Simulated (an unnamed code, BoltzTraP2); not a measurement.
# CsH (invented, started as zincblende): band edges, effective masses and transport

Aim: where do the bands of CsH (invented, started as zincblende) have their extrema, how heavy are electrons and holes, and what Seebeck coefficient follows?

Calculated with the unnamed code; DFT PBE, scalar-relativistic, plane waves, PAW.

## Step 1: Starting point

The structure is cubic, space group F-43m (No. 216). Conventional cell: a = 6.664 Å, b = 6.664 Å, c = 6.664 Å, α = 90.00°, β = 90.00°, γ = 90.00°. Nearest to Cs lie 4 H at 2.89 Å. H has 4 Cs at 2.89 Å nearest. Farther neighbours are not listed.

## Step 2: A first look on a coarse mesh

A cheap first run: it tells metal from semiconductor and sets the mesh and the occupations of what follows.

Contents of input.yaml:

```yaml
crystal:
  lattice:
    - [0.0, 3.33223, 3.33223]
    - [3.33223, 0.0, 3.33223]
    - [3.33223, 3.33223, 0.0]
  atoms:
    - { symbol: Cs, position: [0.0, 0.0, 0.0] }
    - { symbol: H, position: [0.75, 0.75, 0.75] }
kpoints:
  mp_grid: { grid: [6, 6, 6] }
hamiltonian:
  xc: pbe
scf:
  occupations: { method: gaussian, width: 0.1 }
output:
  forces: true
  stress: true
  eigenvalues: true
```

On the command line:

```
> dft run input.yaml --threads 2 --pin off --max-ram 5120MiB --backend cpu --events-out ev --progress --plain --runs-dir out
```

Numbers of over 12 decimals in the logs are rounded to 6 here.

The program printed:

```text
Engine: dft, aarch64-unknown-linux-gnu
Pseudopotentials: kind: paw
Pseudopotential: Cs, paw, valence charge 9, recommended cutoff 420 eV (normal), Cs.paw
Pseudopotential: H, paw, valence charge 1, recommended cutoff 420 eV (normal), H.paw
Functional definition: PBE
  parameter kappa = 0.804
  parameter beta = 0.066725
  exchange = pbe_x(kappa = kappa, mu = beta*pi^2/3)
  correlation = pbe_c(beta = beta)
Crystal: 2 atoms, lattice volume = 74.001 Å³
Basis set: ecut = 420 eV, 1459 PW (Γ), exchange–correlation on 64×64×64 points (8 copies of the dense FFT grid, shifted against one another)
Bands: 9, of which v1, the nominal top of the filled ones, is band 5 counted from 1 (4 counted from 0)
Symmetry: 24 space group operations
Space group: F-43m (ITA 216), of the structure as read, at distance tolerance 4.2e-5 Å
k-points: 16 of 216 (time reversal used)
Non-local potential: Cs, projectors of the file, l = 0: 3, l = 1: 2, l = 2: 2, l = 3: 2
Non-local potential: H, projectors of the file, l = 0: 2, l = 1: 1
PAW form: soft (Blöchl's): semilocal exchange-correlation on the pseudo side does not see the compensation charge
PAW one-centre angular grid: Cs, 194 points (default); XC on 64 Gauss nodes
PAW one-centre angular grid: H, 110 points (default); XC on 64 Gauss nodes
Initial density: superposition of atomic densities (neutral atoms: chi_scale 0, normalization atom), corrected by the library's trained network
Initial wavefunctions: pseudopotential atomic-orbital guess
Functional: x = pbe(κ = 0.804, μ = 0.219515), c = pbe(β = 0.066725)
SCF iter   1: F=—  HF=-5686.807019 eV  |F-HF|=—  |Δ(HF+E_count)|=         —  Δρ=9.90e-4  dr2=1.12e-3  ethr=1.77e-3  ⟨swp⟩=6.0  Hψ=1164  notcnv=0
preconditioner: auto → none  [insulator: Δε(μ)=2.779 eV  Ē_g=11.180 eV  σ=0.100 eV  W_gap=1.00  n_scr=14 (ndim 8)  ℏωp=12.2 eV  f_vac=0.132  D(μ)=0.00/eV (n_scr^D=0)  ε∞_Penn≈2.2]
SCF iter   2: F=—  HF=-5686.807637 eV  |F-HF|=—  |Δ(HF+E_count)|=   6.18e-4  Δρ=4.86e-4  dr2=1.74e-4  ethr=1.12e-5  ⟨swp⟩=2.0  Hψ=334  notcnv=0
SCF iter   3: F=—  HF=-5686.807911 eV  |F-HF|=—  |Δ(HF+E_count)|=   2.74e-4  Δρ=1.58e-4  dr2=1.90e-5  ethr=1.74e-6  ⟨swp⟩=2.9  Hψ=207  notcnv=0
SCF iter   4: F=—  HF=-5686.807962 eV  |F-HF|=—  |Δ(HF+E_count)|=   5.09e-5  Δρ=2.56e-5  dr2=3.83e-7  ethr=1.90e-7  ⟨swp⟩=2.1  Hψ=210  notcnv=0
iter 5 did not close the SCF: its close was put off for the readings that it lacked (scf_convergence_deferred on its scf_iter line)
SCF iter   5: F=-5686.807963 eV  HF=-5686.807963 eV  |F-HF|=2.18e-7  |Δ(HF+E_count)|=   8.53e-7  Δρ=9.71e-6  dr2=4.64e-8  ethr=3.83e-9  ⟨swp⟩=2.1  Hψ=215  notcnv=0
SCF iter   6: F=-5686.807963 eV  HF=-5686.807963 eV  |F-HF|=4.65e-9  |Δ(HF+E_count)|=   2.48e-7  Δρ=8.90e-7  dr2=4.46e-10  ethr=4.64e-10  ⟨swp⟩=3.2  Hψ=585  notcnv=0
SCF 1 converged in 6 iterations: F = -5686.807963 eV  dr2 = 4.46e-10
  greatest PAW one-centre occupation: 0.927 electrons in one spin orbital (limit 2), on the Cs atom at site 0 (counted from 0), in its partial waves of l = 0
SCF converged after 6 iterations
Free energy (F): -5686.807963 eV
Harris-Foulkes:  -5686.807963 eV  (|F-HF|=4.65e-9)
Internal energy: -5686.807963 eV  (E = F + TS)
E sigma→0 (E₀):  -5686.807963 eV
Fermi energy:    3.618921 eV
--- Per-component energies (eV) ---
  E_band       = -67.060958
  E_kinetic    = 156.305082
  E_local      = -308.949007  (includes V_loc(G=0)·N_el)
  E_nonlocal   = 31.552970
  E_hartree    = 106.995771
  E_xc         = -183.780108
  E_vxc        = -138.667140  (∫ρ·V_xc dr)
  E_paw        = -5067.177317  (= ΣΔE_a)
  E_vpaw       = -21.293302  (= ΣTr[D̂ρ^β])
  E_aug_tail   = -0.001113  (compensation charges beyond the density's cutoff)
  E_ewald      = -421.754241
  E_smearing   = -0.000000  (= −TS)
  E_closure    = 0.000000  (closes the sum)
  Σ components = -5686.807963   (vs F -5686.807963, Δ=0.00e0)
--- Forces (eV/Å), atoms counted from 1 ---
  atom   1  Cs     0.00000000    -0.00000000     0.00000000
  atom   2  H      0.00000000    -0.00000000     0.00000000
  max |Σ_I F_I| component: 9.41e-17 eV/Å
--- Stress (GPa, compression-positive) ---
        1.231029      -0.000000      -0.000000
       -0.000000       1.231029       0.000000
       -0.000000       0.000000       1.231029
  P = ⅓ Tr σ = 1.2310 GPa (12.310 kbar)
--- Band table (eV; the first three rows and the last of 16) ---
  k-point 0: bands = ["-18.7417", "-5.3448", "-5.3448", "-5.3448", "1.0235", "6.6037", "7.4284", "7.4284", "7.4284"]
  k-point 1: bands = ["-18.7297", "-5.5150", "-5.3631", "-5.3631", "1.3119", "5.8606", "7.5973", "7.5973", "8.5904"]
  k-point 2: bands = ["-18.7055", "-5.8221", "-5.3992", "-5.3992", "1.7476", "5.7891", "7.5096", "7.5096", "9.0007"]
  k-point 15: bands = ["-18.6773", "-5.8588", "-5.6416", "-5.5501", "2.2301", "5.5016", "6.6837", "8.1638", "10.5113"]
```

Elapsed: 1.5 s, on 2 threads of Arm Neoverse N1, shared host; peak memory 0.29 GiB.

Reading the cycles: dr2 is the Hartree energy of the density residual (eV), the measure of convergence; HF is the Harris–Foulkes estimate of the energy, which meets the free energy F at convergence.

Numbers from this step:

```
free energy                         : -5686.8080 eV
pressure                            : 1.231 GPa
energy per atom                     : -2843.4040 eV
volume per atom                     : 37.00 Å³
VBM k                               : 0.1667, -0.5, -0.3333
CBM k                               : 0, -0.5, -0.5
gap on the ground-state mesh        : 2.773 eV
direct gap on the ground-state mesh : 2.841 eV
```

The cell starts compressed (1.2 GPa), and the mesh shows a gap of 2.77 eV.

## Step 3: Relaxation

Band edges move by tens of meV for each per cent of volume, so cell and ions are relaxed before anything is read from the bands.

input.yaml, the sections that differ from step 2:

```yaml
scf:
  occupations: { method: gaussian, width: 0.02 }
relax:
  adjacent_minimum: "off"
  f_tol: 0.005
  max_steps: 80
  cell: { stress_tol: 0.05 }
# crystal, kpoints, hamiltonian, output: as in step 2
```

The program printed:

```text
[...]
Crystal: 2 atoms, lattice volume = 74.001 Å³
Basis set: ecut = 420 eV, 1459 PW (Γ), exchange–correlation on 64×64×64 points (8 copies of the dense FFT grid, shifted against one another)
Bands: 9, of which v1, the nominal top of the filled ones, is band 5 counted from 1 (4 counted from 0)
Symmetry: 24 space group operations
[...]
k-points: 16 of 216 (time reversal used)
[...]
SCF iter   1: F=—  HF=-5686.807007 eV  |F-HF|=—  |Δ(HF+E_count)|=         —  Δρ=9.91e-4  dr2=1.13e-3  ethr=1.77e-3  ⟨swp⟩=6.2  Hψ=1217  notcnv=0
[...]
SCF iter   6: F=-5686.807963 eV  HF=-5686.807963 eV  |F-HF|=4.60e-9  |Δ(HF+E_count)|=   2.47e-7  Δρ=8.85e-7  dr2=4.44e-10  ethr=4.68e-10  ⟨swp⟩=2.8  Hψ=517  notcnv=0
SCF 1 converged in 6 iterations: F = -5686.807963 eV  dr2 = 4.44e-10
[...]
relax step   1: F+E_penalty+E_count = -5686.80796336 eV  Δ(F+E_penalty+E_count) = +0.000e0 eV  max|allowed force component| = 4.554e-17 eV/Å  Δτ_max = 0.0000 Å  P = +1.231 GPa  Ω = 74.001 Å³  (6 SCF iters, dr2 threshold 1.00e-7 eV, accepted)
Crystal: 2 atoms, lattice volume = 79.259 Å³
Basis set: ecut = 420 eV, 1471 PW (Γ), exchange–correlation on 64×64×64 points (8 copies of the dense FFT grid, shifted against one another)
[...]
iter 1 solved again at ethr=1.26e-4 eV; its pass at ethr=3.10e-3 eV (dr2=1.26e-2 eV) is discarded
[...]
SCF iter   5: F=-5686.836330 eV  HF=-5686.836330 eV  |F-HF|=2.05e-8  |Δ(HF+E_count)|=   3.15e-7  Δρ=2.22e-6  dr2=3.87e-9  ethr=1.10e-9  ⟨swp⟩=3.0  Hψ=547  notcnv=0
SCF 2 converged in 5 iterations: F = -5686.836330 eV  dr2 = 3.87e-9
relax step   2: F+E_penalty+E_count = -5686.83632974 eV  Δ(F+E_penalty+E_count) = -2.837e-2 eV  max|allowed force component| = 4.673e-17 eV/Å  Δτ_max = 0.0000 Å  P = +0.575 GPa  Ω = 79.259 Å³  energy of the carried Pulay correction = -7.757e-4 eV  (5 SCF iters, dr2 threshold 2.00e-7 eV, accepted)
Crystal: 2 atoms, lattice volume = 84.524 Å³
Basis set: ecut = 420 eV, 1639 PW (Γ), exchange–correlation on 64×64×64 points (8 copies of the dense FFT grid, shifted against one another)
[...]
SCF iter   4: F=-5686.845958 eV  HF=-5686.845958 eV  |F-HF|=1.89e-7  |Δ(HF+E_count)|=   7.19e-5  Δρ=9.09e-6  dr2=9.43e-8  ethr=2.00e-9  ⟨swp⟩=5.3  Hψ=943  notcnv=0
SCF 3 converged in 4 iterations: F = -5686.845958 eV  dr2 = 9.43e-8
relax step   3: F+E_penalty+E_count = -5686.84595803 eV  Δ(F+E_penalty+E_count) = -9.628e-3 eV  max|allowed force component| = 2.649e-17 eV/Å  Δτ_max = 0.0000 Å  P = +0.077 GPa  Ω = 84.524 Å³  energy of the carried Pulay correction = -1.501e-3 eV  (4 SCF iters, dr2 threshold 2.00e-7 eV, accepted)
[...]
relax step   4: F+E_penalty+E_count = -5686.84606980 eV  Δ(F+E_penalty+E_count) = -1.118e-4 eV  max|allowed force component| = 1.840e-17 eV/Å  Δτ_max = 0.0000 Å  P = +0.007 GPa  Ω = 85.402 Å³  energy of the carried Pulay correction = -1.617e-3 eV  (5 SCF iters, dr2 threshold 1.49e-8 eV, accepted)
Basis set: ecut = 420 eV, 1687 PW (Γ), exchange–correlation on 72×72×72 points (8 copies of the dense FFT grid, shifted against one another)
[...]
SCF iter   5: F=-5686.848386 eV  HF=-5686.848386 eV  |F-HF|=1.06e-9  |Δ(HF+E_count)|=   1.64e-8  Δρ=1.46e-7  dr2=8.09e-12  ethr=1.00e-12  ⟨swp⟩=5.9  Hψ=543  notcnv=0
SCF 5 converged in 5 iterations: F = -5686.848386 eV  dr2 = 8.09e-12
relax step   5: F+E_penalty+E_count = -5686.84838615 eV  Δ(F+E_penalty+E_count) = -2.316e-3 eV  max|allowed force component| = 2.174e-17 eV/Å  Δτ_max = 0.0000 Å  P = +0.027 GPa  Ω = 85.402 Å³  stress off target by 2.74e-2 GPa  SCF on the basis re-selected at this cell (its energy is not comparable with the rows above)  (5 SCF iters)
basis re-selected at this cell: Δ(F+E_penalty+E_count) = -2.316e-3 eV, ΔP = +0.021 GPa vs the last step (what re-selecting the basis moved, of the pressure what is left beyond the Pulay correction that the steps carried, after the strain that the cell walked since its last selection, with what the two solves' SCF thresholds leave and, on support functions, any second-order correction that the steps lacked; it is no measure of the basis error at this ecutwfc). The dense FFT grid was sized anew with the basis: this SCF ran on 36×36×36 points, the steps before it on 32×32×32, so part of this shift can come from that change (see relax.cell in the input reference). [rest of the remark cut]
SCF converged after 5 iterations
Free energy (F): -5686.848386 eV
[...]
Internal energy: -5686.848386 eV  (E = F + TS)
E sigma→0 (E₀):  -5686.848386 eV
Fermi energy:    2.851792 eV
[...]
--- Stress (GPa, compression-positive) ---
        0.027449      -0.000000      -0.000000
       -0.000000       0.027449       0.000000
       -0.000000      -0.000000       0.027449
  P = ⅓ Tr σ = 0.0274 GPa (0.274 kbar)
--- Band table (eV; the first three rows and the last of 16) ---
[...]
--- Relaxed structure (4 steps of the walk, 4 accepted, 1 SCFs on fresh bases) ---
  F+E_penalty+E_count = -5686.84838615 eV   max|allowed force component| = 2.174e-17 eV/Å   (the final SCF, on the basis selected at the relaxed cell)
  cell:  # Å, volume = 85.4019 Å³
    - [0, 3.495258, 3.495258]
    - [3.495258, 0, 3.495258]
    - [3.495258, 3.495258, 0]
  atoms:
    - { symbol: Cs, position: [0, 0, 0] }
    - { symbol: H, position: [0.750000, 0.750000, 0.750000] }
```

Wall time 7.4 s (2 threads); peak memory 0.33 GiB; 14 s of CPU time.

Relaxation path:

```csv
step,energy less that of the first step (eV),largest force component (eV/Å),pressure (GPa),volume (Å³)
1,0.0000,0.0000,1.23,74.00
2,-0.0284,0.0000,0.58,79.26
3,-0.0380,0.0000,0.08,84.52
4,-0.0381,0.0000,0.01,85.40
5*,-0.0404,0.0000,0.03,85.40
```

Relaxation steps marked * repeat the geometry before them on a plane-wave basis chosen anew for their cell, so energy and pressure can jump there.

The run keeps the 24 symmetry operations that it works with, so distortions that break them were not tested.

```csv
"conventional cell, symmetrised",before,after,change
a (Å),6.664,6.991,+4.9 %
b (Å),6.664,6.991,+4.9 %
c (Å),6.664,6.991,+4.9 %
volume (Å³/atom),37.00,42.70,+15.4 %
```

Final coordinates:

```xyz
2
Lattice="0.0000 3.4953 3.4953 3.4953 0.0000 3.4953 3.4953 3.4953 0.0000" Properties=species:S:1:pos:R:3 pbc="T T T"
Cs    0.0000    0.0000    0.0000
H     5.2429    5.2429    5.2429
```

This step gave:

```
free energy                         : -5686.8484 eV
pressure                            : 0.02745 GPa
energy per atom                     : -2843.4242 eV
volume per atom                     : 42.70 Å³
gap on the ground-state mesh        : 2.881 eV
direct gap on the ground-state mesh : 2.909 eV
```

The relaxation ends with a pressure of 0.03 GPa.

## Step 4: Relaxation

This relaxation starts from the cell in which the run before ended, with a plane-wave basis chosen for that cell.

input.yaml, the sections that differ from step 3:

```yaml
crystal:
  lattice:
    - [0.0, 3.4952577707, 3.4952577707]
    - [3.4952577707, 0.0, 3.4952577707]
    - [3.4952577707, 3.4952577707, 0.0]
  atoms:
    - { symbol: Cs, position: [0.0, 0.0, 0.0] }
    - { symbol: H, position: [0.75, 0.75, 0.75] }
output:
  forces: true
  stress: true
  eigenvalues: true
  write_density: true
  write_potential: true
  elf: true
  volumetric_format: npy
# kpoints, hamiltonian, scf, relax: as in step 3
```

The program printed:

```text
[...]
Crystal: 2 atoms, lattice volume = 85.402 Å³
Basis set: ecut = 420 eV, 1687 PW (Γ), exchange–correlation on 72×72×72 points (8 copies of the dense FFT grid, shifted against one another)
Bands: 9, of which v1, the nominal top of the filled ones, is band 5 counted from 1 (4 counted from 0)
Symmetry: 24 space group operations
[...]
k-points: 16 of 216 (time reversal used)
[...]
P = ⅓ Tr σ = 0.0274 GPa (0.274 kbar)
--- Band table (eV; the first three rows and the last of 16) ---
[...]
--- Relaxed structure (1 steps of the walk, 1 accepted, 1 SCFs on fresh bases) ---
[...]
cell:  # Å, volume = 85.4019 Å³
    - [0.0, 3.4952577707, 3.4952577707]
    - [3.4952577707, 0.0, 3.4952577707]
    - [3.4952577707, 3.4952577707, 0.0]
  atoms:
    - { symbol: Cs, position: [0.0, 0.0, 0.0] }
    - { symbol: H, position: [0.75, 0.75, 0.75] }
[key lines of the parts left out:]
SCF converged after 3 iterations
Free energy (F): -5686.848386 eV
Fermi energy:    2.851795 eV
```

It took 3.4 s on 2 threads; peak memory 0.33 GiB; 6.4 s of CPU time.

Little changed from the start: no atom moved by 0.005 Å and no cell edge by 0.1 %.

## Step 5: Tight relaxation

The runs that follow take small differences, which need a base closer to rest than an ordinary relaxation gives.

input.yaml, the sections that differ from step 4:

```yaml
scf:
  occupations: { method: fixed }
output:
  forces: true
  stress: true
  eigenvalues: true
relax:
  adjacent_minimum: "off"
  f_tol: 0.001
  max_steps: 60
  cell: { stress_tol: 0.01 }
# crystal, kpoints, hamiltonian: as in step 4
```

The program printed:

```text
[...]
Crystal: 2 atoms, lattice volume = 85.402 Å³
Basis set: ecut = 420 eV, 1687 PW (Γ), exchange–correlation on 72×72×72 points (8 copies of the dense FFT grid, shifted against one another)
Bands: 9, of which v1, the nominal top of the filled ones, is band 5 counted from 1 (4 counted from 0)
Symmetry: 24 space group operations
[...]
k-points: 16 of 216 (time reversal used)
[...]
P = ⅓ Tr σ = 0.0005 GPa (0.005 kbar)
--- Band table (eV; the first three rows and the last of 16) ---
[...]
--- Relaxed structure (3 steps of the walk, 3 accepted, 1 SCFs on fresh bases) ---
[...]
cell:  # Å, volume = 85.7567 Å³
    - [0, 3.500090, 3.500090]
    - [3.500090, 0, 3.500090]
    - [3.500090, 3.500090, 0.0]
  atoms:
    - { symbol: Cs, position: [0, 0, 0] }
    - { symbol: H, position: [0.750000, 0.750000, 0.750000] }
[key lines of the parts left out:]
SCF converged after 5 iterations
Free energy (F): -5686.848412 eV
Fermi energy:    1.389902 eV
```

The job ended after 6.3 s (2 threads; peak memory 0.32 GiB).

Relaxation path:

```csv
step,energy less that of the first step (eV),largest force component (eV/Å),pressure (GPa),volume (Å³)
1,0.0000,0.0000,0.03,85.40
2,0.0000,0.0000,0.02,85.54
3,0.0000,0.0000,0.00,85.76
4*,0.0000,0.0000,0.00,85.76
```

Relaxation steps marked * repeat the geometry before them on a plane-wave basis chosen anew for their cell, so energy and pressure can jump there.

The run keeps the 24 symmetry operations that it works with, so distortions that break them were not tested.

```csv
"conventional cell, symmetrised",before,after,change
a (Å),6.991,7.000,+0.1 %
b (Å),6.991,7.000,+0.1 %
c (Å),6.991,7.000,+0.1 %
volume (Å³/atom),42.70,42.88,+0.4 %
```

Final coordinates:

```cif
data_structure
_symmetry_space_group_name_H-M 'P 1'
_symmetry_Int_Tables_number 1
_cell_length_a 4.9499
_cell_length_b 4.9499
_cell_length_c 4.9499
_cell_angle_alpha 60.000
_cell_angle_beta 60.000
_cell_angle_gamma 60.000
_cell_volume 85.76
loop_
_atom_site_label
_atom_site_type_symbol
_atom_site_fract_x
_atom_site_fract_y
_atom_site_fract_z
_atom_site_occupancy
Cs1 Cs 0.00000 0.00000 0.00000 1
H2 H 0.75000 0.75000 0.75000 1
```

This step gave:

```
pressure                            : 5.40e-4 GPa
volume per atom                     : 42.88 Å³
gap on the ground-state mesh        : 2.883 eV
direct gap on the ground-state mesh : 2.911 eV
```

The cell grew by 0.4 % in volume.

[end of part 1 of 3]

[Launcher and loader lines and one remark on files are left out of these logs.]

[Logs are printed without paths, hosts, clocks, repeated set-up lines and the standing remarks that a program may print on its own settings, such as how far it seeks lower states.]

[Hosts, paths, dates, database ids (printed as entryN), source tags and the programs' standing remarks are cut or masked in the printed files.]
